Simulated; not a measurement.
Entries from a set of simulations; values are calculated unless marked as measured.

```
! title: The In2O2 bilayer (AB) between two gates
! method: plane-wave DFT, PBE-D3(BJ), built-in PAW (and 2 further levels or steps)
! program: unnamed code
! settings of one run: cutoff 420 eV, 36×36×1 k-mesh, Fermi-Dirac occupations, smearing width 0.05 eV, 2 layers, stack In2O2 bilayer (AB), gates two, alike, added electrons 0, PAW set soft 2, distance from the layer to a gate 5 Å
! cost: 11 runs, 34 min in all on 4 threads of Arm Neoverse V1, shared host (the runs of this entry)
! notes: The program’s warnings: xc potential rough in thin density. Spin-orbit coupling is left out, which matters for the bands of elements this heavy.
! gap with uncharged gates: none
! gate voltage at 6×10¹³ holes per cm²: -2.52 V
! gate voltage at 11×10¹³ electrons per cm²: +4.69 V
! total capacitance near 9×10¹³ electrons per cm²: 3.70 µF/cm²
CELL_PARAMETERS angstrom
3.46259 0.00000 0.00000
-1.73129 2.99869 0.00000
0.00000 0.00000 52.96861
ATOMIC_POSITIONS crystal
O 0.33333 0.66667 0.39835
In 0.00000 0.00000 0.41287
In 0.00000 0.00000 0.46646
O 0.33333 0.66667 0.48097
O 0.66667 0.33333 0.51971
In 0.33333 0.66667 0.53333
In 0.33333 0.66667 0.58703
O 0.66667 0.33333 0.60165
```

[Logs are printed without paths, hosts, clocks, repeated set-up lines and the standing remarks that a program may print on its own settings, such as how far it seeks lower states.]

[Hosts, paths, dates, database ids (printed as entryN), source tags and the programs' standing remarks are cut or masked in the printed files.]

[Maps of the electrostatic potential energy from the program leave out the sawtooth potential of an applied field or a dipole correction, so their vacuum need not be flat; planar profiles and work functions include it.]
